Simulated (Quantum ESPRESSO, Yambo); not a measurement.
# HfS2 (1T monolayer): G0W0 with Yambo, start to end, part 2 of 3

Wanted: ground state, empty states, screening and self-energy for HfS2 (1T monolayer).

Quantum ESPRESSO 7.5 and Yambo 5.3.0; PBE and many-body steps on it, plane waves. Known limits of the many-body steps: not at the basis limit; no spin-orbit coupling.

So far. Step 3 (Ground state): The gap is indirect, with the least direct gap 0.74 eV higher.

### Step 4. Bands along the symmetry lines

Level of this step: DFT, PBE, plane waves, norm-conserving pseudopotentials (Quantum ESPRESSO).

Levels along a band path, at the cheap level, show where the edges lie and whether the meshes to come will hold them.

The input, pw.in:

```
&control
  calculation = 'bands'
  prefix = 'x'
  outdir = 'o'
  pseudo_dir = 'pseudo'
/
&system
  ibrav = 0
  nat = 3
  ntyp = 2
  ecutwfc = 50.0
  nbnd = 18
  force_symmorphic = .true.
/
&electrons
  conv_thr = 1e-9
  electron_maxstep = 80
  diago_full_acc = .true.
  diago_thr_init = 5e-6
/
ATOMIC_SPECIES
  Hf 178.49 Hf.upf
  S 32.06 S.upf
CELL_PARAMETERS angstrom
  3.6538056878 0.0000000000 0.0000000000
  -1.8269028439 3.1642885461 0.0000000000
  0.0000000000 0.0000000000 16.0000000000
ATOMIC_POSITIONS crystal
  Hf 0.0000000000 0.0000000000 0.5000000000
  S 0.3333333333 0.6666666667 0.5901837050
  S 0.6666666667 0.3333333333 0.4098162950
K_POINTS crystal
  25
  0.00000000 0.00000000 0.00000000 1
  0.06250000 0.00000000 0.00000000 1
  0.12500000 0.00000000 0.00000000 1
  0.18750000 0.00000000 0.00000000 1
  0.25000000 0.00000000 0.00000000 1
  0.31250000 0.00000000 0.00000000 1
  0.37500000 0.00000000 0.00000000 1
  0.43750000 0.00000000 0.00000000 1
  0.50000000 0.00000000 0.00000000 1
  0.47916667 0.04166667 0.00000000 1
  0.45833333 0.08333333 0.00000000 1
  0.43750000 0.12500000 0.00000000 1
  0.41666666 0.16666666 0.00000000 1
  0.39583333 0.20833333 0.00000000 1
  0.37500000 0.25000000 0.00000000 1
  0.35416666 0.29166666 0.00000000 1
  0.33333333 0.33333333 0.00000000 1
  0.29166666 0.29166666 0.00000000 1
  0.25000000 0.25000000 0.00000000 1
  0.20833333 0.20833333 0.00000000 1
  0.16666666 0.16666666 0.00000000 1
  0.12500000 0.12500000 0.00000000 1
  0.08333333 0.08333333 0.00000000 1
  0.04166667 0.04166667 0.00000000 1
  0.00000000 0.00000000 0.00000000 1
```

On the command line:

```
$ OMP_NUM_THREADS=1 mpirun -n 16 pw.x -nk 16 -in pw.in > pw.out
```

The program printed:

```text
[banner, memory and clock lines left out]
Program PWSCF v.7.5 starts

     Atomic positions and unit cell read from directory:
     o/x.save/

     Message from routine setup:
     using ibrav=0 with symmetry is DISCOURAGED, use correct ibrav instead

     G-vector sticks info

     bravais-lattice index     =            0
     lattice parameter (alat)  =       6.9047  a.u.
     unit-cell volume          =    1248.3550 (a.u.)^3
     number of atoms/cell      =            3
     number of atomic types    =            2
     number of electrons       =        24.00
     number of Kohn-Sham states=           18
     kinetic-energy cutoff     =      50.0000  Ry
     charge density cutoff     =     200.0000  Ry
     Exchange-correlation= PBE
                           (   1   4   3   4   0   0   0)

     celldm(1)=   6.904692  celldm(2)=   0.000000  celldm(3)=   0.000000
     celldm(4)=   0.000000  celldm(5)=   0.000000  celldm(6)=   0.000000

     crystal axes: (cart. coord. in units of alat)
               a(1) = (   1.000000   0.000000   0.000000 )
               a(2) = (  -0.500000   0.866025   0.000000 )
               a(3) = (   0.000000   0.000000   4.378996 )

     reciprocal axes: (cart. coord. in units 2 pi/alat)
               b(1) = (  1.000000  0.577350 -0.000000 )
               b(2) = (  0.000000  1.154701  0.000000 )
               b(3) = (  0.000000 -0.000000  0.228363 )
     Pseudo is Norm-conserving + core correction, Zval = 12.0
     Generated using ONCVPSP code by D. R. Hamann
     Using radial grid of 1656 points,  8 beta functions with:
     Pseudo is Norm-conserving + core correction, Zval =  6.0
     Generated using ONCVPSP code by D. R. Hamann
     Using radial grid of 1146 points,  6 beta functions with:
     Hf               12.00   178.49000     Hf( 1.00)
     S                 6.00    32.06000     S ( 1.00)

     12 Sym. Ops., with inversion, found

   Cartesian axes

     site n.     atom                  positions (alat units)
         1        Hf     tau(   1) = (   0.0000000   0.0000000   2.1894979  )
         2        S      tau(   2) = (  -0.0000000   0.5773503   2.5844120  )
         3        S      tau(   3) = (   0.5000000   0.2886751   1.7945839  )

     number of k points=    25
                       cart. coord. in units 2pi/alat
        k(    1) = (   0.0000000   0.0000000   0.0000000), wk =   0.0800000
        k(    2) = (   0.0625000   0.0360844   0.0000000), wk =   0.0800000
        k(    3) = (   0.1250000   0.0721688   0.0000000), wk =   0.0800000
[...]
[... 13 further rows ...]
        k(   24) = (   0.0416667   0.0721688   0.0000000), wk =   0.0800000
        k(   25) = (   0.0000000   0.0000000   0.0000000), wk =   0.0800000

     Dense  grid:    59669 G-vectors     FFT dimensions: (  32,  32, 144)

     The potential is recalculated from file :
     o/x.save/charge-density

     Starting wfcs are   18 randomized atomic wfcs

     Band Structure Calculation

     End of band structure calculation

          k = 0.0000 0.0000 0.0000 (  7467 PWs)   bands (ev):

   -63.5103 -32.1373 -32.0342 -32.0342 -14.2600 -12.8743  -5.4754  -4.0997
    -4.0997  -2.3279  -1.5117  -1.5117   0.5913   0.5913   1.3455   3.8129
     4.2238   4.2238

          k = 0.0625 0.0361 0.0000 (  7473 PWs)   bands (ev):

   -63.5101 -32.1361 -32.0411 -32.0357 -14.2157 -12.8779  -5.4267  -4.1993
[...]
3.9664   4.1956

          k = 0.1250 0.0722 0.0000 (  7483 PWs)   bands (ev):

[...]
4.1433   4.3065

[...]
k = 0.0417 0.0722 0.0000 (  7471 PWs)   bands (ev):

[...]
3.9696   4.1952

          k = 0.0000 0.0000 0.0000 (  7467 PWs)   bands (ev):

   -63.5103 -32.1373 -32.0342 -32.0342 -14.2600 -12.8743  -5.4754  -4.0997
    -4.0997  -2.3279  -1.5117  -1.5117   0.5913   0.5913   1.3455   3.8129
     4.2238   4.2238

     XML data file, pseudopotentials, collected wavefunctions
```

Wall time 4.4 s (16 MPI ranks of Intel Xeon 6975P-C (Granite Rapids), shared host); peak memory 1.3 GiB.

This step gave:

| Quantity | Value |
| --- | --- |
| gap | 1.346 eV |
| k of the valence top | 0, 0, 0 |
| k of the conduction bottom | 0.5, 0, 0 |
| least direct gap | 2.103 eV |

The gap is 1.346 eV, −0.019 eV from the run before at this level.

The electronic bands at the labelled points (eV, zero at the top of the highest filled band):

```
  point  band 9  band 10  band 11  band 12  band 13  band 14  band 15  band 16
      Γ   -2.59    -0.82     0.00     0.00     2.10     2.10     2.86     5.32
halfway   -2.34    -2.32    -0.87    -0.48     1.73     3.35     3.72     5.05
      M   -2.36    -2.20    -1.23    -1.05     1.35     4.11     4.15     6.25
halfway   -2.34    -2.16    -1.83    -1.31     2.16     3.85     3.94     5.64
      K   -3.35    -1.79    -1.79    -1.72     2.81     3.66     3.66     5.93
halfway   -2.64    -2.08    -1.51    -0.52     2.46     2.70     4.13     5.05
      Γ   -2.59    -0.82     0.00     0.00     2.10     2.10     2.86     5.32
```

### Step 5. Empty states on the mesh, 6×6×1 mesh, 138 bands

The sums over transitions need many empty states on a uniform mesh; this step solves for them.

The input, pw.in:

```
&control
  calculation = 'nscf'
  prefix = 'x'
  outdir = 'o'
  pseudo_dir = 'pseudo'
/
&system
  ibrav = 0
  nat = 3
  ntyp = 2
  ecutwfc = 50.0
  nbnd = 138
  force_symmorphic = .true.
/
&electrons
  conv_thr = 1e-9
  electron_maxstep = 80
  diago_full_acc = .true.
  diago_thr_init = 5e-6
/
ATOMIC_SPECIES
  Hf 178.49 Hf.upf
  S 32.06 S.upf
CELL_PARAMETERS angstrom
  3.6538056878 0.0000000000 0.0000000000
  -1.8269028439 3.1642885461 0.0000000000
  0.0000000000 0.0000000000 16.0000000000
ATOMIC_POSITIONS crystal
  Hf 0.0000000000 0.0000000000 0.5000000000
  S 0.3333333333 0.6666666667 0.5901837050
  S 0.6666666667 0.3333333333 0.4098162950
K_POINTS automatic
  6 6 1 0 0 0
```

On the command line:

```
$ OMP_NUM_THREADS=1 mpirun -n 16 pw.x -nk 4 -in pw.in > pw.out
```

The program printed:

```text
[banner, memory and clock lines left out]
Program PWSCF v.7.5 starts

     Atomic positions and unit cell read from directory:
     o/x.save/

     Message from routine setup:
     using ibrav=0 with symmetry is DISCOURAGED, use correct ibrav instead

     bravais-lattice index     =            0
     lattice parameter (alat)  =       6.9047  a.u.
     unit-cell volume          =    1248.3550 (a.u.)^3
     number of atoms/cell      =            3
     number of atomic types    =            2
     number of electrons       =        24.00
     number of Kohn-Sham states=          138
     kinetic-energy cutoff     =      50.0000  Ry
     charge density cutoff     =     200.0000  Ry
     Exchange-correlation= PBE
                           (   1   4   3   4   0   0   0)

     celldm(1)=   6.904692  celldm(2)=   0.000000  celldm(3)=   0.000000
     celldm(4)=   0.000000  celldm(5)=   0.000000  celldm(6)=   0.000000

     crystal axes: (cart. coord. in units of alat)
               a(1) = (   1.000000   0.000000   0.000000 )
               a(2) = (  -0.500000   0.866025   0.000000 )
               a(3) = (   0.000000   0.000000   4.378996 )

     reciprocal axes: (cart. coord. in units 2 pi/alat)
               b(1) = (  1.000000  0.577350 -0.000000 )
               b(2) = (  0.000000  1.154701  0.000000 )
               b(3) = (  0.000000 -0.000000  0.228363 )
     Pseudo is Norm-conserving + core correction, Zval = 12.0
     Generated using ONCVPSP code by D. R. Hamann
     Using radial grid of 1656 points,  8 beta functions with:
     Pseudo is Norm-conserving + core correction, Zval =  6.0
     Generated using ONCVPSP code by D. R. Hamann
     Using radial grid of 1146 points,  6 beta functions with:
     Hf               12.00   178.49000     Hf( 1.00)
     S                 6.00    32.06000     S ( 1.00)

     12 Sym. Ops., with inversion, found

   Cartesian axes

     site n.     atom                  positions (alat units)
         1        Hf     tau(   1) = (   0.0000000   0.0000000   2.1894979  )
         2        S      tau(   2) = (  -0.0000000   0.5773503   2.5844120  )
         3        S      tau(   3) = (   0.5000000   0.2886751   1.7945839  )

     number of k points=     7
                       cart. coord. in units 2pi/alat
        k(    1) = (   0.0000000   0.0000000   0.0000000), wk =   0.0555556
        k(    2) = (   0.0000000   0.1924501   0.0000000), wk =   0.3333333
        k(    3) = (   0.0000000   0.3849002   0.0000000), wk =   0.3333333
        k(    4) = (   0.0000000  -0.5773503   0.0000000), wk =   0.1666667
        k(    5) = (   0.1666667   0.2886751   0.0000000), wk =   0.3333333
        k(    6) = (   0.1666667   0.4811252   0.0000000), wk =   0.6666667
        k(    7) = (   0.3333333   0.5773503   0.0000000), wk =   0.1111111

     Dense  grid:    59669 G-vectors     FFT dimensions: (  32,  32, 144)

     The potential is recalculated from file :
     o/x.save/charge-density

     Starting wfcs are   18 randomized atomic wfcs +  120 random wfcs

     Band Structure Calculation

     End of band structure calculation

          k = 0.0000 0.0000 0.0000 (  7467 PWs)   bands (ev):

   -63.5103 -32.1374 -32.0342 -32.0342 -14.2600 -12.8743  -5.4754  -4.0997
    -4.0997  -2.3279  -1.5117  -1.5117   0.5913   0.5913   1.3455   3.8129
     4.2238   4.2238   4.5512   4.7977   5.1603   6.8160   7.5685   8.2182
[...]
[... 6 further rows ...]
[...]
45.9691  46.1195

          k = 0.0000 0.1925 0.0000 (  7451 PWs)   bands (ev):

[...]
[... 6 further rows ...]
[...]
44.3411  44.4961

          k = 0.0000 0.3849 0.0000 (  7434 PWs)   bands (ev):

[...]
26.7692  27.4649  27.5388  27.6686  27.8747  28.4083  28.8362  29.0890
     [... 6 further rows ...]
    41.1121  41.2986  41.3488  41.5404  42.4613  42.5126  42.7632  42.7730
    43.4804  43.5617

          k = 0.0000-0.5774 0.0000 (  7462 PWs)   bands (ev):

     [... further k-points ...]

     highest occupied, lowest unoccupied level (ev):    -1.5117   -0.1655

     XML data file, pseudopotentials, collected wavefunctions
```

The job ended after 6.8 s (16 MPI ranks; peak memory 1.2 GiB).

Numbers from this step:

- gap: 1.346 eV
- k of the valence top: 0, 0, 0
- k of the conduction bottom: 0, -0.5, 0
- least direct gap: 2.103 eV
- k points computed: 7
- lowest point of the top converged band, above the valence top: 43.94 eV

On this mesh the gap is 1.346 eV.

### Step 6. Conversion and set-up

This step: Yambo 5.3.0; conversion and set-up on PBE, plane waves, norm-conserving pseudopotentials.

The states are converted to the many-body program's format and the q mesh is built.

On the command line:

```
$ (cd o/x.save; p2y > p2y.log; mv SAVE ../..); yambo > setup.log
```

The program printed:

```text
 Yambo, version 5.3.0

 [02] CORE Variables Setup
 =========================

  [02.01] Unit cells
  ==================

  Cell kind             :  HCP
  Atoms in the cell     :  Hf  S
  number of Hf atoms    :  1
  number of S  atoms    :  2

  List of atomic masses
  Mass of Hf    :  178.4900
  Mass of S     :  32.06000

  List of atomic coordinates    : [cc]
  Hf1       :   0.00000   0.00000  15.11781  order 1
  S1       : -0.34523E-09   3.9864       17.845      order 2
  S2       :   3.45235   1.99321  12.39105  order 3

  Alat factors          :   6.90469   5.97964  30.23562 [a.u.]
  Direct lattice volume :   1248.36    [a.u.]
  Direct lattice vectors:  A[ 1 ]  A[ 2 ]  A[ 3 ]
   A[ 1 ]:  1.000000  0.000000  0.000000  [iru]
   6.904692  0.000000  0.000000  [cc]
   A[ 2 ]: -0.500000  1.000000  0.000000  [iru]
  -3.452346  5.979639  0.000000  [cc]
   A[ 3 ]:  0.000000  0.000000  1.000000  [iru]
    0.00000   0.00000  30.23562  [cc]

  Recip. lattice volume :  0.198702 [a.u.]
  Recip. lattice vectors:  B[ 1 ]  B[ 2 ]  B[ 3 ]
   B[ 1 ]:  1.000000  0.500000  0.000000  [iku]
   0.909988  0.525382 -0.000000  [cc]
   B[ 2 ]:  0.000000  1.000000  0.000000  [iku]
   0.000000  1.050763  0.000000  [cc]
   B[ 3 ]:  0.000000  0.000000  1.000000  [iku]
   0.000000 -0.000000  0.207807  [cc]

  [02.02] Symmetries
  ==================

  Inversion symmetry    : yes
  Spatial inversion     : yes
  Inversion index       :   7
  K-space Time-reversal : no
  Magnetic symmetries   : no
  Group table correct   : yes
  Symmetries units      :  [cc]

   [S  1]:   1.0000       0.0000       0.0000     -0.47266E-16   1.0000       0.0000       0.0000       0.0000       1.0000
   [S  2]:   1.0000       0.0000       0.0000     -0.19580E-15  -1.0000       0.0000       0.0000       0.0000      -1.0000
   [S  3]: -0.500000  0.866025  0.000000 -0.866025 -0.500000  0.000000  0.000000  0.000000  1.000000
[...]
[S 11]:  0.500000  0.866025  0.000000  0.866025 -0.500000  0.000000  0.000000  0.000000  1.000000
   [S 12]:  0.500000 -0.866025  0.000000 -0.866025 -0.500000  0.000000  0.000000  0.000000  1.000000

  [02.03] Reciprocal space
  ========================

  nG shells         :  2923
  nG charge         :   59669
  nG WFs            :   9453
  nC WFs            :   7500
  G-vecs. in first 80 shells:  [ Number ]
     1    3    5    7    9   11   17   29   41
    53   55   67   69   81   93   95  107  113
   125  137  139  151  163  175  177  189  195
[...]
787   799   801   825   837   849   861   885
  ...
  Shell energy in first 80 shells:  [ mHa ]
[...]
4232.02      4268.78      4367.40      4404.16      4641.67      4765.40      4784.08      4820.83      4858.19
    4922.37      4968.47      4990.06      5054.83      5162.79      5246.25      5305.20      5313.94      5317.45
[...]
K/Q-points units:
  rlu = crystal or reduced units; cc = cartesian coordinates; iku = interal k-units

  K [1]          [rlu]:  0.000000  0.000000  0.000000
         WF components:   7467
  K [2]          [rlu]:  0.000000  0.166667  0.000000
         WF components:   7451
  K [3]          [rlu]:  0.000000  0.333333  0.000000
         WF components:   7434
  K [4]          [rlu]:  0.000000 -0.500000  0.000000
         WF components:   7462
  K [5]          [rlu]:  0.166667  0.166667  0.000000
         WF components:   7440
  K [6]          [rlu]:  0.166667  0.333333  0.000000
         WF components:   7462
  K [7]          [rlu]:  0.333333  0.333333  0.000000
         WF components:   7500

  [02.05] Energies & Occupations
  ==============================

  [X] === General ===
  [X] Electronic Temperature                        :  0.000000  0.000000 [eV K]
  [X] Bosonic    Temperature                        :  0.000000  0.000000 [eV K]
  [X] Finite Temperature mode                       : no
  [X] El. density                                   :  0.12974E+24 [cm-3]
  [X] Fermi Level                                   : -1.511727 [eV]

  [X] === Gaps and Widths ===
  [X] Conduction Band Min                           :  1.346225 [eV]
  [X] Valence Band Max                              :  0.000000 [eV]
  [X] Filled Bands                                  :  12
  [X] Empty Bands                                   :   13  138
  [X] Direct Gap                                    :  2.102993 [eV]
  [X] Direct Gap localized at k                     :  1
  [X] Indirect Gap                                  :  1.346225 [eV]
  [X] Indirect Gap between kpts                     :   1   4
  [X] Last valence band width                       :  1.718064 [eV]
  [X] 1st conduction band width                     :  1.458945 [eV]

  E @ K [1]:  [eV]
  -61.99854 -30.62562 -30.52244 -30.52244 -12.74824 -11.36253  -3.96367  -2.58795
[...]
occ @ K [1]
[...]
E @ K [2]:  [eV]
[...]
occ @ K [2]
[...]
E @ K [3]:  [eV]
[...]
occ @ K [3]
[...]
E @ K [4]:  [eV]
[...]
occ @ K [4]
[...]
E @ K [5]:  [eV]
[...]
occ @ K [5]
[...]
E @ K [6]:  [eV]
[...]
occ @ K [6]
[...]
E @ K [7]:  [eV]
[...]
occ @ K [7]
[...]
2.000000  2.000000  2.000000  2.000000  0.000000  0.000000  0.000000  0.000000
   0.000000  0.000000  0.000000  0.000000  0.000000  0.000000  0.000000  0.000000

 [03] Transferred momenta grid and indexing
 ==========================================

 IBZ Q-points                                      :   7
 BZ  Q-points                                      :   36

 K/Q-points units:
 rlu = crystal or reduced units; cc = cartesian coordinates; iku = interal k-units

 Q [1]          [rlu]:  0.000000  0.000000  0.000000
 Q [2]          [rlu]: -0.90963E-17  0.16667       0.0000
 Q [3]          [rlu]: -0.18193E-16  0.33333       0.0000
 Q [4]          [rlu]:  0.27289E-16 -0.50000       0.0000
 Q [5]          [rlu]:  0.166667  0.166667  0.000000
 Q [6]          [rlu]:  0.166667  0.333333  0.000000
 Q [7]          [rlu]:  0.333333  0.333333  0.000000

  [03.01] X indexes
  =================

   [03.01.01] Sigma indexes
   ========================

 [06] Game Over & Game summary
```

(Part 2 of 3 ends here.)

[Paths, hosts, dates, memory and timing lines, banners, echoed tables and standing remarks are left out of the program output.]

[Logs are printed without paths, hosts, clocks, repeated set-up lines and the standing remarks that a program may print on its own settings, such as how far it seeks lower states.]

[Runs of the session that timed out or met a known fault of the program may be left out.]

[Hosts, paths, dates, database ids (printed as entryN), source tags and the programs' standing remarks are cut or masked in the printed files.]
